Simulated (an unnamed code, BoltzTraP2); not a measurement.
## Band extrema and thermoelectric coefficients of Ba2SO (invented, alpha-NaFeO2 type)

Wanted: the gap, valleys, effective masses and constant-relaxation-time transport of Ba2SO (invented, alpha-NaFeO2 type).

Program: the unnamed code. Level of theory: DFT PBE, scalar-relativistic, plane waves, PAW. Results are calculated unless marked as measured.

## (1) Set-up

It takes space group R-3m (No. 166, trigonal). Conventional cell: a = 4.200 Å, b = 4.200 Å, c = 20.577 Å, α = 90.00°, β = 90.00°, γ = 120.00°. Nearest to O lie 6 Ba at 2.97 Å. S has 6 Ba at 2.97 Å nearest. Nearest to Ba lie 3 O at 2.97 Å and 3 S at 2.97 Å. Farther neighbours and most contacts between anions are not listed.

## (2) A first look on a coarse mesh

A cheap first run: it tells metal from semiconductor and sets the mesh and the occupations of what follows.

Input file input.yaml:

```yaml
crystal:
  lattice:
    - [2.100107, 1.212497, 6.858921]
    - [-2.100107, 1.212497, 6.858921]
    - [0.0, -2.424995, 6.858921]
  atoms:
    - { symbol: O, position: [1.0, 0.0, 0.0] }
    - { symbol: S, position: [0.5, 0.5, 0.5] }
    - { symbol: Ba, position: [0.25, 0.25, 0.25] }
    - { symbol: Ba, position: [0.75, 0.75, 0.75] }
kpoints:
  mp_grid: { grid: [6, 6, 6] }
hamiltonian:
  xc: pbe
scf:
  occupations: { method: gaussian, width: 0.1 }
output:
  forces: true
  stress: true
  eigenvalues: true
```

Started as:

```console
dft run input.yaml --threads 2 --pin off --max-ram 5120MiB --backend cpu --events-out ev --progress --plain --runs-dir out
```

Numbers of over 12 decimals in the logs are rounded to 6 here.

Log:

```text
basis.fft_grid_basis auto: the FFT boxes are laid along the combinations [[1, 0, -1], [0, 1, -1], [0, 0, 1]] of the cell's own vectors, 4.200, 4.200 and 7.275 Å long. The dense box has 30×30×50 points. Along the cell's own vectors, as sized, it would have 50×50×50, 2.78 times as many. Of the 12 symmetry operations that the crystal satisfies within crystal.symmetry.tolerance (time reversal apart; of a slab, those that [...]
Engine: dft, x86_64-unknown-linux-gnu
Pseudopotentials: kind: paw
Pseudopotential: O, paw, valence charge 6, recommended cutoff 420 eV (normal), O.paw
Pseudopotential: S, paw, valence charge 6, recommended cutoff 420 eV (normal), S.paw
Pseudopotential: Ba, paw, valence charge 10, recommended cutoff 420 eV (normal), Ba.paw
Functional definition: PBE
  parameter kappa = 0.804
  parameter beta = 0.066725
  exchange = pbe_x(kappa = kappa, mu = beta*pi^2/3)
  correlation = pbe_c(beta = beta)
Crystal: 4 atoms, lattice volume = 104.792 Å³
Basis set: ecut = 420 eV, 1973 PW (Γ), FFT grids on a1−a3, a2−a3, a3, exchange–correlation on 60×60×100 points (8 copies of the dense FFT grid, shifted against one another)
Bands: 20, of which v1, the nominal top of the filled ones, is band 16 counted from 1 (15 counted from 0)
Symmetry: 12 space group operations
Space group: R-3m (ITA 166), of the structure as read, at distance tolerance 4.7e-5 Å
k-points: 32 of 216
Non-local potential: O, projectors of the file, l = 0: 2, l = 1: 2, l = 2: 1
Non-local potential: S, projectors of the file, l = 0: 2, l = 1: 2, l = 2: 2
Non-local potential: Ba, projectors of the file, l = 0: 3, l = 1: 2, l = 2: 2, l = 3: 2
PAW form: soft (Blöchl's): semilocal exchange-correlation on the pseudo side does not see the compensation charge
PAW one-centre angular grid: O, 110 points (default); XC on 64 Gauss nodes
PAW one-centre angular grid: S, 110 points (default); XC on 64 Gauss nodes
PAW one-centre angular grid: Ba, 194 points (default); XC on 64 Gauss nodes
Initial density: superposition of atomic densities (neutral atoms: chi_scale 0, normalization atom), corrected by the library's trained network
Initial wavefunctions: pseudopotential atomic-orbital guess
Functional: x = pbe(κ = 0.804, μ = 0.219515), c = pbe(β = 0.066725)
SCF iter   1: F=—  HF=-13374.530564 eV  |F-HF|=—  |Δ(HF+E_count)|=         —  Δρ=1.21e-3  dr2=3.23e-3  ethr=1.77e-3  ⟨swp⟩=7.8  Hψ=3738  notcnv=0
preconditioner: auto → Resta (q_TF=auto, 2.239 Å⁻¹)  ε∞=3.9  [insulator: Δε(μ)=1.713 eV  Ē_g=11.359 eV  σ=0.100 eV  W_gap=1.00  n_scr=22 (ndim 8)  ℏωp=19.2 eV  f_vac=0.001  D(μ)=0.00/eV (n_scr^D=0)  ε∞_Penn≈3.9]
SCF iter   2: F=—  HF=-13374.528588 eV  |F-HF|=—  |Δ(HF+E_count)|=   1.98e-3  Δρ=7.24e-4  dr2=5.28e-4  ethr=1.01e-5  ⟨swp⟩=2.1  Hψ=1349  notcnv=0
SCF iter   3: F=—  HF=-13374.528669 eV  |F-HF|=—  |Δ(HF+E_count)|=   8.07e-5  Δρ=4.64e-4  dr2=2.72e-4  ethr=1.65e-6  ⟨swp⟩=2.1  Hψ=1070  notcnv=0
SCF iter   4: F=—  HF=-13374.528667 eV  |F-HF|=—  |Δ(HF+E_count)|=   2.00e-6  Δρ=2.19e-4  dr2=4.19e-5  ethr=8.50e-7  ⟨swp⟩=2.0  Hψ=1090  notcnv=0
SCF iter   5: F=—  HF=-13374.528678 eV  |F-HF|=—  |Δ(HF+E_count)|=   1.17e-5  Δρ=6.35e-5  dr2=5.60e-6  ethr=1.31e-7  ⟨swp⟩=2.0  Hψ=739  notcnv=0
SCF iter   6: F=—  HF=-13374.528682 eV  |F-HF|=—  |Δ(HF+E_count)|=   3.59e-6  Δρ=1.61e-5  dr2=3.67e-7  ethr=1.75e-8  ⟨swp⟩=2.7  Hψ=1129  notcnv=0
SCF iter   7: F=-13374.528682 eV  HF=-13374.528682 eV  |F-HF|=1.37e-8  |Δ(HF+E_count)|=   4.51e-7  Δρ=2.43e-6  dr2=8.65e-9  ethr=3.13e-10  ⟨swp⟩=6.5  Hψ=3094  notcnv=0
SCF 1 converged in 7 iterations: F = -13374.528682 eV  dr2 = 8.65e-9
  greatest PAW one-centre occupation: 0.955 electrons in one spin orbital (limit 2), on the Ba atom at site 3 (counted from 0), in its partial waves of l = 0
SCF converged after 7 iterations
Free energy (F): -13374.528682 eV
Harris-Foulkes:  -13374.528682 eV  (|F-HF|=1.37e-8)
Internal energy: -13374.528682 eV  (E = F + TS)
E sigma→0 (E₀):  -13374.528682 eV
Fermi energy:    8.257735 eV
--- Per-component energies (eV) ---
  E_band       = -63.553991
  E_kinetic    = 623.447451
  E_local      = -970.508614  (includes V_loc(G=0)·N_el)
  E_nonlocal   = 190.706221
  E_hartree    = 331.389125
  E_xc         = -511.605883
  E_vxc        = -458.696751  (∫ρ·V_xc dr)
  E_paw        = -11209.375909  (= ΣΔE_a)
  E_vpaw       = -111.284858  (= ΣTr[D̂ρ^β])
  E_aug_tail   = 0.002345  (compensation charges beyond the density's cutoff)
  E_ewald      = -1828.583418
  E_smearing   = -0.000000  (= −TS)
  E_closure    = -0.000000  (closes the sum)
  Σ components = -13374.528682   (vs F -13374.528682, Δ=0.00e0)
--- Forces (eV/Å), atoms counted from 1 ---
  atom   1  O      0.00000000    -0.00000000    -0.00000000
  atom   2  S      0.00000000     0.00000000     0.00000000
  atom   3  Ba     0.00000000    -0.00000006     2.47373138
  atom   4  Ba    -0.00000000     0.00000006    -2.47373138
  max |Σ_I F_I| component: 4.70e-30 eV/Å
--- Stress (GPa, compression-positive) ---
        4.158433       0.000000      -0.000000
        0.000000       4.158433      -0.000000
       -0.000000      -0.000000       4.210297
  P = ⅓ Tr σ = 4.1757 GPa (41.757 kbar)
--- Band table (eV; the first three rows and the last of 32) ---
  k-point 0: bands = [... 12 lower, 5.7594, 7.3143, 7.3558, 7.3558, 10.9004, 11.1967, 11.2641, 11.2641]
  k-point 1: bands = [... 12 lower, 5.8466, 7.0186, 7.2009, 7.2715, 10.7670, 11.5545, 11.7093, 11.8338]
  k-point 2: bands = [... 12 lower, 5.9722, 7.0052, 7.1692, 7.2216, 10.2110, 11.6386, 12.4649, 12.6639]
  k-point 31: bands = [... 12 lower, 5.8982, 6.7701, 7.0870, 7.0870, 10.9243, 11.7566, 11.7566, 11.9458]
```

Elapsed: 0.78 s, on 2 threads of AMD EPYC 9R45, shared host; peak memory 0.45 GiB.

Reading the cycles: dr2 is the Hartree energy of the density residual (eV), the measure of convergence; HF is the Harris–Foulkes estimate of the energy, which meets the free energy F at convergence.

Numbers from this step:

```
free energy                         : -13374.5287 eV
pressure                            : 4.176 GPa
energy per atom                     : -3343.6322 eV
volume per atom                     : 26.20 Å³
VBM k                               : 0, -0.5, -0.5
CBM k                               : 0, -0.5, -0.5
gap on the ground-state mesh        : 1.722 eV
direct gap on the ground-state mesh : 1.722 eV
```

Force by atom:

| atom | x (eV/Å) | y (eV/Å) | z (eV/Å) | size |
| --- | --- | --- | --- | --- |
| O1 | 0.00 | 0.00 | 0.00 | 0.00 |
| S2 | 0.00 | 0.00 | 0.00 | 0.00 |
| Ba3 | 0.00 | 0.00 | 2.47 | 2.47 |
| Ba4 | 0.00 | 0.00 | -2.47 | 2.47 |

The cell starts compressed (4.2 GPa), and the mesh shows a gap of 1.72 eV.

## (3) Rough relaxation

The start is far from rest, so a rough relaxation on the coarse mesh comes first.

Edit input.yaml of step 2 so:

```diff
@@ -20 +20,6 @@
   eigenvalues: true
+relax:
+  adjacent_minimum: "off"
+  f_tol: 0.05
+  max_steps: 80
+  cell: { stress_tol: 0.5 }
```

Log:

```text
[...]
Crystal: 4 atoms, lattice volume = 104.792 Å³
Basis set: ecut = 420 eV, 1973 PW (Γ), FFT grids on a1−a3, a2−a3, a3, exchange–correlation on 60×60×100 points (8 copies of the dense FFT grid, shifted against one another)
Bands: 20, of which v1, the nominal top of the filled ones, is band 16 counted from 1 (15 counted from 0)
Symmetry: 12 space group operations
[...]
k-points: 32 of 216
[...]
SCF iter   1: F=—  HF=-13374.530564 eV  |F-HF|=—  |Δ(HF+E_count)|=         —  Δρ=1.21e-3  dr2=3.23e-3  ethr=1.77e-3  ⟨swp⟩=7.8  Hψ=3738  notcnv=0
[...]
SCF iter   7: F=-13374.528682 eV  HF=-13374.528682 eV  |F-HF|=1.37e-8  |Δ(HF+E_count)|=   4.51e-7  Δρ=2.43e-6  dr2=8.65e-9  ethr=3.13e-10  ⟨swp⟩=6.5  Hψ=3094  notcnv=0
SCF 1 converged in 7 iterations: F = -13374.528682 eV  dr2 = 8.65e-9
[...]
relax step   1: F+E_penalty+E_count = -13374.52868235 eV  Δ(F+E_penalty+E_count) = +0.000e0 eV  max|allowed force component| = 2.474e0 eV/Å  Δτ_max = 0.0000 Å  P = +4.176 GPa  Ω = 104.792 Å³  (7 SCF iters, dr2 threshold 1.00e-7 eV, accepted)
Crystal: 4 atoms, lattice volume = 107.262 Å³
Basis set: ecut = 420 eV, 2123 PW (Γ), FFT grids on a1−a3, a2−a3, a3, exchange–correlation on 60×60×100 points (8 copies of the dense FFT grid, shifted against one another)
[...]
iter 1 solved again at ethr=1.24e-3 eV; its pass at ethr=3.10e-3 eV (dr2=3.98e-1 eV) is discarded
[...]
SCF iter   7: F=-13375.083013 eV  HF=-13375.083012 eV  |F-HF|=1.13e-7  |Δ(HF+E_count)|=   4.70e-6  Δρ=6.34e-6  dr2=6.15e-8  ethr=1.25e-9  ⟨swp⟩=9.2  Hψ=3912  notcnv=0
SCF 2 converged in 7 iterations: F = -13375.083013 eV  dr2 = 6.15e-8
relax step   2: F+E_penalty+E_count = -13375.08301250 eV  Δ(F+E_penalty+E_count) = -5.543e-1 eV  max|allowed force component| = 2.166e-1 eV/Å  Δτ_max = 0.1977 Å  P = +0.291 GPa  Ω = 107.262 Å³  energy of the carried Pulay correction = -1.844e-3 eV  (7 SCF iters, dr2 threshold 4.00e-7 eV, accepted)
Crystal: 4 atoms, lattice volume = 107.483 Å³
Basis set: ecut = 420 eV, 2111 PW (Γ), FFT grids on a1−a3, a2−a3, a3, exchange–correlation on 60×60×100 points (8 copies of the dense FFT grid, shifted against one another)
[...]
SCF iter   6: F=-13375.089829 eV  HF=-13375.089829 eV  |F-HF|=5.00e-8  |Δ(HF+E_count)|=   1.04e-6  Δρ=7.29e-6  dr2=8.65e-8  ethr=1.25e-9  ⟨swp⟩=7.1  Hψ=3397  notcnv=0
SCF 3 converged in 6 iterations: F = -13375.089829 eV  dr2 = 8.65e-8
relax step   3: F+E_penalty+E_count = -13375.08982893 eV  Δ(F+E_penalty+E_count) = -6.816e-3 eV  max|allowed force component| = 2.830e-2 eV/Å  Δτ_max = 0.0204 Å  P = +0.004 GPa  Ω = 107.483 Å³  energy of the carried Pulay correction = -2.007e-3 eV  (6 SCF iters, dr2 threshold 4.00e-7 eV, accepted)
[...]
SCF iter   5: F=-13375.092279 eV  HF=-13375.092279 eV  |F-HF|=2.07e-10  |Δ(HF+E_count)|=   8.03e-9  Δρ=9.16e-7  dr2=1.29e-9  ethr=1.25e-11  ⟨swp⟩=5.3  Hψ=2747  notcnv=0
SCF 4 converged in 5 iterations: F = -13375.092279 eV  dr2 = 1.29e-9
relax step   4: F+E_penalty+E_count = -13375.09227892 eV  Δ(F+E_penalty+E_count) = -2.450e-3 eV  max|allowed force component| = 2.821e-2 eV/Å  Δτ_max = 0.0000 Å  P = +0.039 GPa  Ω = 107.483 Å³  stress off target by 1.04e-1 GPa  SCF on the basis re-selected at this cell (its energy is not comparable with the rows above)  (5 SCF iters)
basis re-selected at this cell: Δ(F+E_penalty+E_count) = -2.450e-3 eV, ΔP = +0.035 GPa vs the last step (what re-selecting the basis moved, of the pressure what is left beyond the Pulay correction that the steps carried, after the strain that the cell walked since its last selection, with what the two solves' SCF thresholds leave and, on support functions, any second-order correction that the steps lacked; it is no m [...]
SCF converged after 5 iterations
Free energy (F): -13375.092279 eV
[...]
Internal energy: -13375.092279 eV  (E = F + TS)
E sigma→0 (E₀):  -13375.092279 eV
Fermi energy:    8.020075 eV
[...]
--- Forces (eV/Å), atoms counted from 1 ---
  atom   1  O      0.00000000     0.00000000    -0.00000000
  atom   2  S      0.00000000     0.00000000    -0.00000000
  atom   3  Ba     0.00000000     0.00000000    -0.02821043
  atom   4  Ba    -0.00000000    -0.00000000     0.02821043
  max |Σ_I F_I| component: 2.31e-18 eV/Å
--- Stress (GPa, compression-positive) ---
        0.103709       0.000000      -0.000000
        0.000000       0.103709       0.000000
       -0.000000       0.000000      -0.089941
  P = ⅓ Tr σ = 0.0392 GPa (0.392 kbar)
--- Band table (eV; the first three rows and the last of 32) ---
  k-point 0: bands = [... 12 lower, 5.7836, 6.7330, 6.9687, 6.9687, 10.3688, 11.1861, 11.1965, 11.1965]
  k-point 1: bands = [... 12 lower, 6.0418, 6.2739, 6.6147, 6.8364, 10.6406, 11.0385, 11.7672, 11.7723]
  k-point 2: bands = [... 12 lower, 6.0846, 6.3145, 6.5869, 6.6196, 10.2319, 10.9264, 11.8978, 12.7939]
  k-point 31: bands = [... 12 lower, 5.9776, 5.9776, 6.6634, 6.6634, 10.3738, 11.8731, 11.8731, 12.0448]
--- Relaxed structure (3 steps of the walk, 3 accepted, 1 SCFs on fresh bases) ---
  F+E_penalty+E_count = -13375.09227892 eV   max|allowed force component| = 2.821e-2 eV/Å   (the final SCF, on the basis selected at the relaxed cell)
  cell:  # Å, volume = 107.4826 Å³
    - [2.105360, 1.215530, 6.999948]
    - [-2.105360, 1.215530, 6.999948]
    - [0, -2.431061, 6.999948]
  atoms:
    - { symbol: O, position: [1.0, 0.0, -5.551115123125783e-17] }
    - { symbol: S, position: [0.5, 0.5, 0.5] }
    - { symbol: Ba, position: [0.260600, 0.260600, 0.260600] }
    - { symbol: Ba, position: [0.739400, 0.739400, 0.739400] }
```

It took 3.1 s on 2 threads; peak memory 0.48 GiB; 6 s of CPU time.

Step by step:

| step | energy less that of the first step (eV) | largest force component (eV/Å) | pressure (GPa) | volume (Å³) |
| --- | --- | --- | --- | --- |
| 1 | 0.0000 | 2.4737 | 4.18 | 104.79 |
| 2 | -0.5543 | 0.2166 | 0.29 | 107.26 |
| 3 | -0.5611 | 0.0283 | 0.00 | 107.48 |
| 4* | -0.5636 | 0.0282 | 0.04 | 107.48 |

Relaxation steps marked * repeat the geometry before them on a plane-wave basis chosen anew for their cell, so energy and pressure can jump there.

Forces are held to the 12 operations that the run works with; a distortion that breaks them can't arise in this run.

| conventional cell, symmetrised | before | after | change |
| --- | --- | --- | --- |
| a (Å) | 4.200 | 4.211 | +0.3 % |
| b (Å) | 4.200 | 4.211 | +0.3 % |
| c (Å) | 20.577 | 21.000 | +2.1 % |
| volume (Å³/atom) | 26.20 | 26.87 | +2.6 % |

The atoms that moved most (Å, as changes of fractional coordinates times the final cell):

| atom | dx | dy | dz | length |
| --- | --- | --- | --- | --- |
| Ba4 | 0.000 | 0.000 | -0.223 | 0.223 |
| Ba3 | 0.000 | 0.000 | 0.223 | 0.223 |

Final coordinates:

```xyz
4
Lattice="2.1054 1.2155 6.9999 -2.1054 1.2155 6.9999 0.0000 -2.4311 6.9999" Properties=species:S:1:pos:R:3 pbc="T T T"
O     2.1054    1.2155    6.9999
S     0.0000    0.0000   10.4999
Ba    0.0000    0.0000    5.4726
Ba    0.0000    0.0000   15.5273
```

Numbers from this step:

* free energy: -13375.0923 eV
* pressure: 0.03916 GPa
* energy per atom: -3343.7731 eV
* volume per atom: 26.87 Å³
* VBM k: 0, 0, 0
* gap on the ground-state mesh: 2.105 eV
* direct gap on the ground-state mesh: 2.187 eV

The relaxation ends with a largest force component of 0.028 eV/Å and a pressure of 0.04 GPa.

[end of part 1 of 4]

[Launcher and loader lines and one remark on files are left out of these logs.]

[Logs are printed without paths, hosts, clocks, repeated set-up lines and the standing remarks that a program may print on its own settings, such as how far it seeks lower states.]

[Hosts, paths, dates, database ids (printed as entryN), source tags and the programs' standing remarks are cut or masked in the printed files.]
